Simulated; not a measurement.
Entries from a set of simulations; values are calculated unless marked as measured.

```json
{"subject": "Surface bands of Cu(110), 11 layers", "lattice_ang": [[3.61, 0.0, 0.0], [0.0, 2.5527, 0.0], [0.0, 0.0, 30.7633]], "atoms": [["Cu", 0.0, 0.0, 0.2992], ["Cu", 0.5, 0.5, 0.3351], ["Cu", 0.0, 0.0, 0.3777], ["Cu", 0.5, 0.5, 0.417], ["Cu", 0.0, 0.0, 0.4585], ["Cu", 0.5, 0.5, 0.5], ["Cu", 0.0, 0.0, 0.5415], ["Cu", 0.5, 0.5, 0.583], ["Cu", 0.0, 0.0, 0.6223], ["Cu", 0.5, 0.5, 0.6649], ["Cu", 0.0, 0.0, 0.7008]], "method": "plane-wave DFT, PBEsol, built-in PAW (and 1 further level or step)", "program": "unnamed code", "settings_of_one_run": "cutoff 420 eV, 12×16×1 k-mesh, Fermi-Dirac occupations, smearing width 0.05 eV, surface Cu(110), 11 layers", "cost": "5 runs, 75 min in all on 4 threads of Arm Neoverse V2, shared host (the runs of this entry)", "notes": "The program’s warnings: xc potential rough in thin density. The slab has an inversion centre, so with spin-orbit coupling every level stays doubly degenerate, and a Rashba splitting of one face can’t be read off as a split pair. The in-plane lattice is held at a typed value, so part of the relaxation answers the strain against the functional’s own lattice constant. Image-potential states are missing at this level, since the potential falls off too fast in the vacuum.", "results": {"work_function": "4.48 eV", "surface_weighted_level_nearest_the_fermi_level_at_s": "-0.536 eV", "surface_weighted_level_nearest_the_fermi_level_at_y": "-1.52 eV", "surface_weighted_level_nearest_the_fermi_level_at_the_zone_centre": "-1.35 eV", "surface_weighted_level_nearest_the_fermi_level_at_x": "-1.47 eV"}}
```

[Logs are printed without paths, hosts, clocks, repeated set-up lines and the standing remarks that a program may print on its own settings, such as how far it seeks lower states.]

[Hosts, paths, dates, database ids (printed as entryN), source tags and the programs' standing remarks are cut or masked in the printed files.]

[Maps of the electrostatic potential energy from the program leave out the sawtooth potential of an applied field or a dipole correction, so their vacuum need not be flat; planar profiles and work functions include it.]
